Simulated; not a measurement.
Records of electronic-structure calculations.

LaBi (model cell, started as wurtzite): phonons and vibrational spectra. The structure is hexagonal, space group P6_3/mmc (No. 194). The conventional cell has a = 5.639 Å, b = 5.639 Å, c = 6.594 Å, α = 90.00°, β = 90.00°, γ = 120.00°. Nearest to La lie 5 Bi at 3.26 to 3.30 Å. Bi has 5 La at 3.26 to 3.30 Å nearest. Farther neighbours are not listed. The calculation used DFT r2SCAN, scalar-relativistic, plane waves, PAW, with cutoff 500 eV, 6×6×6 k-mesh, 2×2×1 q-mesh, Gaussian occupations, smearing width 0.01 eV in one of its runs. The space group after relaxation (within 0.01 Å) is P6_3/mmc, the volume per atom is 45.4 Å³ and the gap on the k-mesh is 0.142 eV. The highest optical mode at the zone centre (no LO-TO term) is 119 cm⁻¹, the lowest optical zone-centre mode is 49.2 cm⁻¹ and the lowest mode on the q mesh (acoustic modes at Γ apart) is 7.1 cm⁻¹. The imaginary modes on the 2×2×1 q mesh are none. It took 5 runs, 16 min in all on 4 threads of Arm Neoverse V2, shared host (the runs of this entry). The structure is a minimum as far as tested: no mode is imaginary at the 2 irreducible wavevectors of the 2×2×1 mesh, and the softest away from the acoustic zeros lies at 7 cm⁻¹. Without the field, the optical modes at Γ span 49 to 119 cm⁻¹. The structure was built from a prototype and need not be the compound's stable phase. The program's warnings: eigensolver not converged, phonon interpolation lacks dipole term and structure snapped to symmetry. The q mesh is too sparse to interpolate, so only the solved wavevectors are given. The relaxed cell left the space group of the starting entry, even within 0.1 Å, so it may not be the phase that the entry, or a measurement on it, describes. Where the field response was not run the interpolation lacks the dipole term, so the LO-TO splitting is missing from branches, density of states and sums. Spin-orbit coupling is left out, which can matter for the heavy elements here. A phonon run warned that its eigensolver left some bands unconverged in a pass. The starting cell was built on a prototype and not taken from a measurement, so the phase need not exist. These are harmonic frequencies at zero temperature: anharmonic shifts, linewidths and thermal expansion are left out.

```xyz
4
Lattice="5.6391 0.0000 0.0000 -2.8195 4.8836 0.0000 0.0000 0.0000 6.5937" Properties=species:S:1:pos:R:3 pbc="T T T"
La    0.0000    3.2557   -0.4121
La    2.8195    1.6279    2.8848
Bi    0.0000    3.2557    2.8847
Bi    2.8195    1.6279    6.1816
```

[Logs are printed without paths, hosts, clocks, repeated set-up lines and the standing remarks that a program may print on its own settings, such as how far it seeks lower states.]

[Hosts, paths, dates, database ids (printed as entryN), source tags and the programs' standing remarks are cut or masked in the printed files.]
